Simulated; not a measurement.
**Rh(100) / 4 layers LiF / Rh(100): current against voltage**

How much leaks through the barrier in Rh(100) / 4 layers LiF / Rh(100)?

Program: an electronic-structure code. Level of theory: plane-wave DFT, PBE+D3(BJ), PAW files; relaxation of a short slab with its lowest layers held; PAW set soft_1, in the first sound run; inputs show where later runs differ. Results are calculated unless marked as measured.

**1. The structure**

The cell holds 16 atoms: 8 Rh, 4 F and 4 Li. Cell: a = 2.689 Å, b = 2.689 Å, c = 38.602 Å, α = 90.0°, β = 90.0°, γ = 90.0°. It derives from LiF and Rh. Vacuum lies along c.

As a file:

```cif
data_structure
_symmetry_space_group_name_H-M 'P 1'
_symmetry_Int_Tables_number 1
_cell_length_a 2.6892
_cell_length_b 2.6892
_cell_length_c 38.6022
_cell_angle_alpha 90.000
_cell_angle_beta 90.000
_cell_angle_gamma 90.000
_cell_volume 279.16
loop_
_atom_site_label
_atom_site_type_symbol
_atom_site_fract_x
_atom_site_fract_y
_atom_site_fract_z
_atom_site_occupancy
Rh1 Rh 0.50000 0.50000 0.15543 1
Rh2 Rh 0.00000 0.00000 0.20469 1
Rh3 Rh 0.50000 0.50000 0.25395 1
Rh4 Rh 0.00000 0.00000 0.30321 1
F5 F 0.00000 0.00000 0.37834 1
Li6 Li 0.50000 0.50000 0.37834 1
F7 F 0.50000 0.50000 0.43354 1
Li8 Li 0.00000 0.00000 0.43354 1
F9 F 0.00000 0.00000 0.48874 1
Li10 Li 0.50000 0.50000 0.48874 1
F11 F 0.50000 0.50000 0.54395 1
Li12 Li 0.00000 0.00000 0.54395 1
Rh13 Rh 0.50000 0.50000 0.61907 1
Rh14 Rh 0.00000 0.00000 0.66833 1
Rh15 Rh 0.50000 0.50000 0.71759 1
Rh16 Rh 0.00000 0.00000 0.76685 1
```

**2. Relaxation of a short slab**

The distances at the junction aren't known in advance. A short slab of four layers a side finds them cheaply; its lowest layers are held. D3(BJ) dispersion is added in case the barrier binds weakly; it also acts between the metal's atoms, where it tends to overbind.

Input file input.yaml:

```yaml
crystal:
  lattice:
    - [2.6891977995, 0.0, 0.0]
    - [0.0, 2.6891977995, 0.0]
    - [0.0, 0.0, 38.6022462807]
  atoms:
    - { symbol: Rh, position: [0.5, 0.5, 0.1554313694] }
    - { symbol: Rh, position: [0.0, 0.0, 0.2046914561] }
    - { symbol: Rh, position: [0.5, 0.5, 0.2539515428] }
    - { symbol: Rh, position: [0.0, 0.0, 0.3032116296] }
    - { symbol: F, position: [0.0, 0.0, 0.3783367914] }
    - { symbol: Li, position: [0.5, 0.5, 0.3783367914] }
    - { symbol: F, position: [0.5, 0.5, 0.4335403689] }
    - { symbol: Li, position: [0.0, 0.0, 0.4335403689] }
    - { symbol: F, position: [0.0, 0.0, 0.4887439464] }
    - { symbol: Li, position: [0.5, 0.5, 0.4887439464] }
    - { symbol: F, position: [0.5, 0.5, 0.5439475239] }
    - { symbol: Li, position: [0.0, 0.0, 0.5439475239] }
    - { symbol: Rh, position: [0.5, 0.5, 0.6190726857] }
    - { symbol: Rh, position: [0.0, 0.0, 0.6683327725] }
    - { symbol: Rh, position: [0.5, 0.5, 0.7175928592] }
    - { symbol: Rh, position: [0.0, 0.0, 0.766852946] }
kpoints:
  mp_grid: { grid: [9, 9, 1] }
hamiltonian:
  xc: pbe
  dispersion: d3bj
  pseudopotentials: { kind: paw, paw: { folder: soft_1 } }
scf:
  occupations: { method: fermi_dirac, width: 0.1 }
relax:
  f_tol: 0.03
  max_steps: 80
  constraints: [{ sites: [0, 1] }]
output:
  write_potential: true
  write_density: true
  volumetric_format: npy
```

Command:

```sh
> dft run input.yaml --threads 4 --pin off --max-ram 15360MiB --backend cpu --events-out ev --progress --plain --runs-dir out
```

Numbers of over 12 decimals in the logs are rounded to 6 here.

Output:

```text
Warning: crystal.symmetry: narrowed to the stabiliser of the relax constraints — unitary ops 16 → 8; lowered at sites 0, 1, 14, 15 (the operations that carried what is held of a site onto what its image site leaves free; the constrained walk keeps no symmetry that its constraints do not admit)
Engine: dft, aarch64-unknown-linux-gnu
Pseudopotentials: kind: paw
Pseudopotential: Rh, paw, valence charge 17, recommended cutoff 420 eV (normal), soft_1/Rh.paw
Pseudopotential: F, paw, valence charge 7, recommended cutoff 420 eV (normal), soft_1/F.paw
Pseudopotential: Li, paw, valence charge 3, recommended cutoff 420 eV (normal), soft_1/Li.paw
Functional definition: PBE
  parameter kappa = 0.804
  parameter beta = 0.066725
  exchange = pbe_x(kappa = kappa, mu = beta*pi^2/3)
  correlation = pbe_c(beta = beta)
Crystal: 16 atoms, lattice volume = 279.163 Å³
Basis set: ecut = 420 eV, 5525 PW (Γ), exchange–correlation on 36×36×540 points (8 copies of the dense FFT grid, shifted against one another)
Bands: 106, of which v1, the nominal top of the filled ones, is band 88 counted from 1 (87 counted from 0)
Symmetry: 8 space group operations
k-points: 15 of 81
Non-local potential: Rh, projectors of the file, l = 0: 3, l = 1: 2, l = 2: 2, l = 3: 1
Non-local potential: F, projectors of the file, l = 0: 2, l = 1: 2, l = 2: 1
Non-local potential: Li, projectors of the file, l = 0: 3, l = 1: 2, l = 2: 1
PAW form: soft (Blöchl's): semilocal exchange-correlation on the pseudo side does not see the compensation charge
PAW one-centre angular grid: Rh, 590 points (default); XC on 64 Gauss nodes
PAW one-centre angular grid: F, 110 points (default); XC on 64 Gauss nodes
PAW one-centre angular grid: Li, 110 points (default); XC on 96 Gauss nodes
Initial density: superposition of atomic densities (neutral atoms: chi_scale 0, normalization atom)
Initial wavefunctions: pseudopotential atomic-orbital guess
Functional: x = pbe(κ = 0.804, μ = 0.219515), c = pbe(β = 0.066725)
SCF iter   1: F=—  HF=-55296.116762 eV  |F-HF|=—  |Δ(HF+E_count)|=         —  Δρ=8.90e-2  dr2=5.13e1  ethr=3.10e-3  ⟨swp⟩=7.0  Hψ=6228  notcnv=0  defer=17
preconditioner: auto → LDOS  [metal: Δε(μ)=0.015 eV  Ē_g=7.799 eV  σ=0.100 eV  W_gap=0.04  n_scr=74 (ndim 8)  ℏωp=21.8 eV  f_vac=0.307  D(μ)=14.94/eV (n_scr^D=138)  β→1.0]
SCF iter   2: F=—  HF=-55297.558353 eV  |F-HF|=—  |Δ(HF+E_count)|=    1.44e0  Δρ=1.19e-1  dr2=2.84e1  ethr=3.10e-3  ⟨swp⟩=3.8  Hψ=4345  notcnv=0  defer=34
SCF iter   3: F=—  HF=-55289.202219 eV  |F-HF|=—  |Δ(HF+E_count)|=    8.36e0  Δρ=1.61e-2  dr2=1.15e0  ethr=3.10e-3  ⟨swp⟩=2.3  Hψ=3493  notcnv=0  defer=54
SCF iter   4: F=—  HF=-55289.037785 eV  |F-HF|=—  |Δ(HF+E_count)|=   1.64e-1  Δρ=7.82e-3  dr2=1.57e-1  ethr=6.53e-4  ⟨swp⟩=2.3  Hψ=2706  notcnv=0  defer=65
SCF iter   5: F=—  HF=-55289.009931 eV  |F-HF|=—  |Δ(HF+E_count)|=   2.79e-2  Δρ=1.94e-3  dr2=2.57e-2  ethr=8.90e-5  ⟨swp⟩=2.0  Hψ=2753  notcnv=0  defer=65
SCF iter   6: F=—  HF=-55289.010721 eV  |F-HF|=—  |Δ(HF+E_count)|=   7.91e-4  Δρ=1.14e-3  dr2=5.62e-3  ethr=1.46e-5  ⟨swp⟩=2.0  Hψ=2292  notcnv=0  defer=65
SCF iter   7: F=—  HF=-55289.010237 eV  |F-HF|=—  |Δ(HF+E_count)|=   4.84e-4  Δρ=4.86e-4  dr2=6.16e-4  ethr=3.20e-6  ⟨swp⟩=2.4  Hψ=2379  notcnv=0  defer=65
SCF iter   8: F=—  HF=-55289.010138 eV  |F-HF|=—  |Δ(HF+E_count)|=   9.94e-5  Δρ=1.12e-4  dr2=4.26e-5  ethr=3.50e-7  ⟨swp⟩=2.9  Hψ=2523  notcnv=0  defer=65
SCF iter   9: F=-55289.010140 eV  HF=-55289.010147 eV  |F-HF|=7.40e-6  |Δ(HF+E_count)|=   9.76e-6  Δρ=4.90e-5  dr2=1.13e-5  ethr=1.28e-8  ⟨swp⟩=11.9  Hψ=14987  notcnv=0
SCF 1 converged in 9 iterations: F = -55289.010140 eV  dr2 = 1.13e-5
  greatest PAW one-centre occupation: 1.000 electrons in one spin orbital (limit 2), on the Rh atom at site 13 (counted from 0), in its partial waves of l = 0
relax step   1: F+E_penalty+E_count = -55289.01013991 eV  Δ(F+E_penalty+E_count) = +0.000e0 eV  max|allowed force component| = 4.151e-1 eV/Å  Δτ_max = 0.0000 Å  (9 SCF iters, dr2 threshold 2.25e-5 eV, accepted)
Initial density: handed on by an earlier stage of this run
Initial wavefunctions: those handed on with the density
SCF iter   1: F=—  HF=-55289.147319 eV  |F-HF|=—  |Δ(HF+E_count)|=         —  Δρ=1.76e-2  dr2=9.99e0  ethr=3.10e-3  ⟨swp⟩=5.7  Hψ=4238  notcnv=0  defer=20
preconditioner: auto → LDOS  [metal: Δε(μ)=0.025 eV  Ē_g=8.630 eV  σ=0.100 eV  W_gap=0.06  n_scr=74 (ndim 8)  ℏωp=22.7 eV  f_vac=0.316  D(μ)=16.97/eV (n_scr^D=168)  β→1.0]
SCF iter   2: F=—  HF=-55289.080246 eV  |F-HF|=—  |Δ(HF+E_count)|=   6.71e-2  Δρ=5.55e-3  dr2=3.87e-1  ethr=3.10e-3  ⟨swp⟩=2.0  Hψ=1926  notcnv=0  defer=37
SCF iter   3: F=—  HF=-55289.066525 eV  |F-HF|=—  |Δ(HF+E_count)|=   1.37e-2  Δρ=5.17e-3  dr2=7.34e-2  ethr=2.20e-4  ⟨swp⟩=2.1  Hψ=2859  notcnv=0  defer=49
SCF iter   4: F=—  HF=-55289.052250 eV  |F-HF|=—  |Δ(HF+E_count)|=   1.43e-2  Δρ=1.00e-3  dr2=1.04e-2  ethr=4.17e-5  ⟨swp⟩=2.5  Hψ=3020  notcnv=0  defer=49
SCF iter   5: F=—  HF=-55289.051913 eV  |F-HF|=—  |Δ(HF+E_count)|=   3.38e-4  Δρ=5.20e-4  dr2=2.20e-3  ethr=5.90e-6  ⟨swp⟩=2.7  Hψ=2436  notcnv=0  defer=45
SCF iter   6: F=—  HF=-55289.051751 eV  |F-HF|=—  |Δ(HF+E_count)|=   1.62e-4  Δρ=2.73e-4  dr2=4.65e-4  ethr=1.25e-6  ⟨swp⟩=2.0  Hψ=2229  notcnv=0  defer=45
SCF iter   7: F=—  HF=-55289.051722 eV  |F-HF|=—  |Δ(HF+E_count)|=   2.86e-5  Δρ=7.31e-5  dr2=3.29e-5  ethr=2.64e-7  ⟨swp⟩=2.0  Hψ=1983  notcnv=0  defer=45
SCF iter   8: F=-55289.051720 eV  HF=-55289.051723 eV  |F-HF|=3.69e-6  |Δ(HF+E_count)|=   1.23e-6  Δρ=2.29e-5  dr2=5.07e-6  ethr=6.12e-9  ⟨swp⟩=12.1  Hψ=13726  notcnv=0
SCF 2 converged in 8 iterations: F = -55289.051720 eV  dr2 = 5.07e-6
  Residual-converged pass: ⟨swp⟩=1.0  Hψ=1650  notcnv=0  max |occ|·‖R‖ = 7.1e-9 eV (tolerance 1.0e-8 eV)  dr2=5.07e-6  dr2_onsite=9.56e-8  max |Δocc| = 4.3e-11
  greatest PAW one-centre occupation: 1.000 electrons in one spin orbital (limit 2), on the Rh atom at site 14 (counted from 0), in its partial waves of l = 0
relax step   2: F+E_penalty+E_count = -55289.05171952 eV  Δ(F+E_penalty+E_count) = -4.158e-2 eV  max|allowed force component| = 1.612e-1 eV/Å  Δτ_max = 0.1918 Å  (8 SCF iters, dr2 threshold 1.08e-5 eV, accepted)
SCF iter   1: F=—  HF=-55289.224175 eV  |F-HF|=—  |Δ(HF+E_count)|=         —  Δρ=2.04e-2  dr2=1.29e1  ethr=3.10e-3  ⟨swp⟩=5.1  Hψ=4200  notcnv=0  defer=24
preconditioner: auto → LDOS  [metal: Δε(μ)=0.018 eV  Ē_g=8.657 eV  σ=0.100 eV  W_gap=0.04  n_scr=74 (ndim 8)  ℏωp=22.7 eV  f_vac=0.318  D(μ)=16.82/eV (n_scr^D=156)  β→1.0]
SCF iter   2: F=—  HF=-55289.120402 eV  |F-HF|=—  |Δ(HF+E_count)|=   1.04e-1  Δρ=7.16e-3  dr2=5.55e-1  ethr=3.10e-3  ⟨swp⟩=2.0  Hψ=1943  notcnv=0  defer=43
SCF iter   3: F=—  HF=-55289.096556 eV  |F-HF|=—  |Δ(HF+E_count)|=   2.38e-2  Δρ=6.27e-3  dr2=1.20e-1  ethr=3.15e-4  ⟨swp⟩=2.1  Hψ=2808  notcnv=0  defer=52
SCF iter   4: F=—  HF=-55289.075434 eV  |F-HF|=—  |Δ(HF+E_count)|=   2.11e-2  Δρ=1.37e-3  dr2=1.44e-2  ethr=6.80e-5  ⟨swp⟩=2.5  Hψ=2915  notcnv=0  defer=52
SCF iter   5: F=—  HF=-55289.074521 eV  |F-HF|=—  |Δ(HF+E_count)|=   9.14e-4  Δρ=6.62e-4  dr2=3.95e-3  ethr=8.18e-6  ⟨swp⟩=2.9  Hψ=2365  notcnv=0  defer=52
SCF iter   6: F=—  HF=-55289.074254 eV  |F-HF|=—  |Δ(HF+E_count)|=   2.66e-4  Δρ=3.50e-4  dr2=7.22e-4  ethr=2.24e-6  ⟨swp⟩=2.0  Hψ=2194  notcnv=0  defer=52
SCF iter   7: F=—  HF=-55289.073644 eV  |F-HF|=—  |Δ(HF+E_count)|=   6.11e-4  Δρ=8.88e-5  dr2=5.77e-5  ethr=4.10e-7  ⟨swp⟩=2.0  Hψ=2119  notcnv=0  defer=49
SCF iter   8: F=—  HF=-55289.073649 eV  |F-HF|=—  |Δ(HF+E_count)|=   5.23e-6  Δρ=2.87e-5  dr2=5.40e-6  ethr=3.28e-8  ⟨swp⟩=2.0  Hψ=2047  notcnv=0  defer=49
SCF iter   9: F=-55289.073650 eV  HF=-55289.073650 eV  |F-HF|=2.22e-7  |Δ(HF+E_count)|=   1.31e-6  Δρ=8.86e-6  dr2=6.82e-7  ethr=9.23e-10  ⟨swp⟩=11.1  Hψ=12687  notcnv=0
SCF 3 converged in 9 iterations: F = -55289.073650 eV  dr2 = 6.82e-7
relax step   3: F+E_penalty+E_count = -55289.07364995 eV  Δ(F+E_penalty+E_count) = -2.193e-2 eV  max|allowed force component| = 1.011e-1 eV/Å  Δτ_max = 0.1947 Å  (9 SCF iters, dr2 threshold 1.62e-6 eV, accepted)
[...]
relax step   4: F+E_penalty+E_count = -55289.09104525 eV  Δ(F+E_penalty+E_count) = -1.740e-2 eV  max|allowed force component| = 8.805e-2 eV/Å  Δτ_max = 0.1943 Å  (9 SCF iters, dr2 threshold 1.54e-6 eV, accepted)
[...]
relax step   5: F+E_penalty+E_count = -55289.10333826 eV  Δ(F+E_penalty+E_count) = -1.229e-2 eV  max|allowed force component| = 6.243e-2 eV/Å  Δτ_max = 0.1943 Å  (9 SCF iters, dr2 threshold 3.05e-6 eV, accepted)
[...]
relax step   6: F+E_penalty+E_count = -55289.10709093 eV  Δ(F+E_penalty+E_count) = -3.753e-3 eV  max|allowed force component| = 4.170e-2 eV/Å  Δτ_max = 0.1366 Å  (9 SCF iters, dr2 threshold 1.96e-6 eV, accepted)
SCF iter   1: F=—  HF=-55289.110190 eV  |F-HF|=—  |Δ(HF+E_count)|=         —  Δρ=1.44e-3  dr2=6.66e-2  ethr=1.31e-3  ⟨swp⟩=2.2  Hψ=2078  notcnv=0  defer=67
preconditioner: auto → LDOS  [metal: Δε(μ)=0.028 eV  Ē_g=8.820 eV  σ=0.100 eV  W_gap=0.07  n_scr=74 (ndim 8)  ℏωp=22.7 eV  f_vac=0.331  D(μ)=16.94/eV (n_scr^D=168)  β→1.0]
SCF iter   2: F=—  HF=-55289.108612 eV  |F-HF|=—  |Δ(HF+E_count)|=   1.58e-3  Δρ=9.18e-4  dr2=2.44e-3  ethr=3.78e-5  ⟨swp⟩=2.0  Hψ=2253  notcnv=0  defer=64
SCF iter   3: F=—  HF=-55289.108124 eV  |F-HF|=—  |Δ(HF+E_count)|=   4.88e-4  Δρ=3.11e-4  dr2=3.90e-4  ethr=1.38e-6  ⟨swp⟩=3.0  Hψ=2671  notcnv=0  defer=64
SCF iter   4: F=—  HF=-55289.108048 eV  |F-HF|=—  |Δ(HF+E_count)|=   7.59e-5  Δρ=1.33e-4  dr2=6.81e-5  ethr=2.22e-7  ⟨swp⟩=2.9  Hψ=2710  notcnv=0  defer=64
SCF iter   5: F=—  HF=-55289.107757 eV  |F-HF|=—  |Δ(HF+E_count)|=   2.91e-4  Δρ=4.34e-5  dr2=1.30e-5  ethr=3.87e-8  ⟨swp⟩=2.5  Hψ=2394  notcnv=0  defer=64
SCF iter   6: F=—  HF=-55289.107758 eV  |F-HF|=—  |Δ(HF+E_count)|=   1.39e-6  Δρ=1.64e-5  dr2=2.70e-6  ethr=7.37e-9  ⟨swp⟩=2.0  Hψ=1933  notcnv=0  defer=64
SCF iter   7: F=—  HF=-55289.107758 eV  |F-HF|=—  |Δ(HF+E_count)|=   3.56e-7  Δρ=5.83e-6  dr2=2.38e-7  ethr=1.54e-9  ⟨swp⟩=1.9  Hψ=1889  notcnv=0  defer=64
SCF iter   8: F=-55289.107759 eV  HF=-55289.107759 eV  |F-HF|=5.69e-9  |Δ(HF+E_count)|=   2.23e-8  Δρ=2.42e-6  dr2=4.14e-8  ethr=5.68e-11  ⟨swp⟩=9.8  Hψ=11023  notcnv=0
SCF 7 converged in 8 iterations: F = -55289.107759 eV  dr2 = 4.14e-8
relax step   7: F+E_penalty+E_count = -55289.10775851 eV  Δ(F+E_penalty+E_count) = -6.676e-4 eV  max|allowed force component| = 2.026e-2 eV/Å  Δτ_max = 0.0353 Å  (8 SCF iters, accepted)
NSCF: frozen V_eff on 15 k-points
the band table was solved once a step of the walk had ended and its energy, with any forces and stress, was formed, with the checks that follow a solve (8001 applications of the Hamiltonian). They found nothing against the state; the energy, forces and stress were not computed again (output.eigenvalues in the input reference)
WARN: The output density's exchange-correlation potential varies sharply where the density is thin. Do not read a vacuum level from v_tot or v_xc, or from such a field of the output density. On a cell that repeats whose density bears no net charge and no dipole along the vacuum's axis use v_es (v_loc + v_h of the components); under efield.dipole_correction with no amplitude use v_es + v_field, which holds any externa [...]
SCF converged after 8 iterations
Free energy (F): -55289.107759 eV
Harris-Foulkes:  -55289.107759 eV  (|F-HF|=5.69e-9)
Internal energy: -55288.576914 eV  (E = F + TS)
E sigma→0 (E₀):  -55288.842336 eV
Entropy (-TS):   -0.530845 eV (-33.178 meV/atom)
Fermi energy:    8.128170 eV
--- Per-component energies (eV) ---
  E_band       = -2931.759429
  E_kinetic    = 5161.705626
  E_local      = -256941.241329  (includes V_loc(G=0)·N_el)
  E_nonlocal   = 2665.290884
  E_hartree    = 125663.534374
  E_xc         = -1958.021317
  E_vxc        = -2466.472409  (∫ρ·V_xc dr)
  E_paw        = -29746.859431  (= ΣΔE_a)
  E_vpaw       = -2678.124738  (= ΣTr[D̂ρ^β])
  E_aug_tail   = 0.004376  (compensation charges beyond the density's cutoff)
  E_ewald      = 99872.613649
  E_disp       = -5.603746  (pairwise vdW)
  E_smearing   = -0.530845  (= −TS)
  E_closure    = 0.000000  (closes the sum)
  Σ components = -55289.107759   (vs F -55289.107759, Δ=0.00e0)
--- Forces (eV/Å), atoms counted from 1 ---
  atom   1  Rh     0.00000000     0.00000000     0.40517494
  atom   2  Rh     0.00000000     0.00000000    -0.39741762
  atom   3  Rh     0.00000000     0.00000000    -0.00259963
  atom   4  Rh     0.00000000     0.00000000    -0.01469626
  atom   5  F     -0.00000000     0.00000000     0.00794905
  atom   6  Li    -0.00000000     0.00000000     0.00610524
  atom   7  F     -0.00000000     0.00000000    -0.02026337
  atom   8  Li     0.00000000     0.00000000     0.00670108
  atom   9  F     -0.00000000     0.00000000    -0.01354522
  atom  10  Li    -0.00000000     0.00000000     0.01626469
  atom  11  F      0.00000000     0.00000000     0.01328879
  atom  12  Li     0.00000000     0.00000000    -0.00272564
  atom  13  Rh    -0.00000000     0.00000000    -0.00187205
  atom  14  Rh     0.00000000     0.00000000    -0.00121486
  atom  15  Rh    -0.00000000     0.00000000    -0.00106688
  atom  16  Rh    -0.00000000     0.00000000    -0.00001023
  max |Σ_I F_I| component: 7.20e-5 eV/Å
--- Band table (eV; the first three rows and the last of 15) ---
  k-point 0: bands = [... 84 lower, 7.8244, 7.9071, 7.9408, 7.9408, 7.9497, 7.9497, 8.5548, 8.5686, ... 14 higher]
  k-point 1: bands = [... 84 lower, 7.3873, 7.3886, 7.5988, 7.6037, 8.2445, 8.2630, 8.2936, 8.2976, ... 14 higher]
  k-point 2: bands = [... 84 lower, 7.3356, 7.3426, 7.5135, 7.5178, 7.9274, 7.9385, 8.0862, 8.0940, ... 14 higher]
  k-point 14: bands = [... 84 lower, 8.7022, 8.7124, 8.8862, 8.9152, 9.2738, 9.2973, 9.3960, 9.4279, ... 14 higher]
--- Relaxed structure (7 steps of the walk, 7 accepted, 0 SCFs on fresh bases) ---
  F+E_penalty+E_count = -55289.10775851 eV   max|allowed force component| = 2.026e-2 eV/Å
  atoms:
    - { symbol: Rh, position: [0.5, 0.5, 0.155431] }
    - { symbol: Rh, position: [0.0, 0.0, 0.204691] }
    - { symbol: Rh, position: [0.5, 0.5, 0.253929] }
    - { symbol: Rh, position: [0, 0.0, 0.301895] }
    - { symbol: F, position: [0, 0.0, 0.369743] }
    - { symbol: Li, position: [0.5, 0.5, 0.368746] }
    - { symbol: F, position: [0.5, 0.5, 0.423580] }
    - { symbol: Li, position: [0, 0.0, 0.423555] }
    - { symbol: F, position: [0, 0.0, 0.477426] }
    - { symbol: Li, position: [0.5, 0.5, 0.477030] }
    - { symbol: F, position: [0.5, 0.5, 0.531102] }
    - { symbol: Li, position: [0, 0.0, 0.531724] }
    - { symbol: Rh, position: [0.5, 0.5, 0.599026] }
    - { symbol: Rh, position: [0, 0.0, 0.646920] }
    - { symbol: Rh, position: [0.5, 0.5, 0.696468] }
    - { symbol: Rh, position: [0, 0.0, 0.744222] }
```

The job ended after 1.8 min (4 threads of Arm Neoverse V1, shared host; peak memory 1 GiB).

This run has no spin polarisation, although Rh can carry a moment.

The steps of the relaxation:

| step | energy less that of the first step (eV) | largest force component (eV/Å) |
| --- | --- | --- |
| 1 | 0.0000 | 0.4151 |
| 2 | -0.0416 | 0.1612 |
| 3 | -0.0635 | 0.1011 |
| 4 | -0.0809 | 0.0880 |
| 5 | -0.0932 | 0.0624 |
| 6 | -0.0970 | 0.0417 |
| 7 | -0.0976 | 0.0203 |

The atoms that moved most (Å):

| atom | dx | dy | dz | length |
| --- | --- | --- | --- | --- |
| Rh16 | 0.000 | 0.000 | -0.874 | 0.874 |
| Rh14 | 0.000 | 0.000 | -0.827 | 0.827 |
| Rh15 | 0.000 | 0.000 | -0.815 | 0.815 |
| Rh13 | 0.000 | 0.000 | -0.774 | 0.774 |
| F11 | 0.000 | 0.000 | -0.496 | 0.496 |
| Li12 | 0.000 | 0.000 | -0.472 | 0.472 |
| Li10 | 0.000 | 0.000 | -0.452 | 0.452 |
| F9 | 0.000 | 0.000 | -0.437 | 0.437 |

The relaxed structure:

```cif
data_structure
_symmetry_space_group_name_H-M 'P 1'
_symmetry_Int_Tables_number 1
_cell_length_a 2.6892
_cell_length_b 2.6892
_cell_length_c 38.6022
_cell_angle_alpha 90.000
_cell_angle_beta 90.000
_cell_angle_gamma 90.000
_cell_volume 279.16
loop_
_atom_site_label
_atom_site_type_symbol
_atom_site_fract_x
_atom_site_fract_y
_atom_site_fract_z
_atom_site_occupancy
Rh1 Rh 0.50000 0.50000 0.15543 1
Rh2 Rh 0.00000 0.00000 0.20469 1
Rh3 Rh 0.50000 0.50000 0.25393 1
Rh4 Rh 0.00000 0.00000 0.30190 1
F5 F 0.00000 0.00000 0.36974 1
Li6 Li 0.50000 0.50000 0.36875 1
F7 F 0.50000 0.50000 0.42358 1
Li8 Li 0.00000 0.00000 0.42355 1
F9 F 0.00000 0.00000 0.47743 1
Li10 Li 0.50000 0.50000 0.47703 1
F11 F 0.50000 0.50000 0.53110 1
Li12 Li 0.00000 0.00000 0.53172 1
Rh13 Rh 0.50000 0.50000 0.59903 1
Rh14 Rh 0.00000 0.00000 0.64692 1
Rh15 Rh 0.50000 0.50000 0.69647 1
Rh16 Rh 0.00000 0.00000 0.74422 1
```

This step gave:

- free energy: -55289.1078 eV
- energy at zero smearing: -55288.8423 eV
- Fermi energy: 8.128 eV

The largest force component on a free atom ends at 0.020 eV/Å, under the tolerance of 0.03, after 7 steps.

(Continued in part 2 of 2.)

[Logs are printed without paths, hosts, clocks, repeated set-up lines and the standing remarks that a program may print on its own settings, such as how far it seeks lower states.]

[Hosts, paths, dates, database ids (printed as entryN), source tags and the programs' standing remarks are cut or masked in the printed files.]
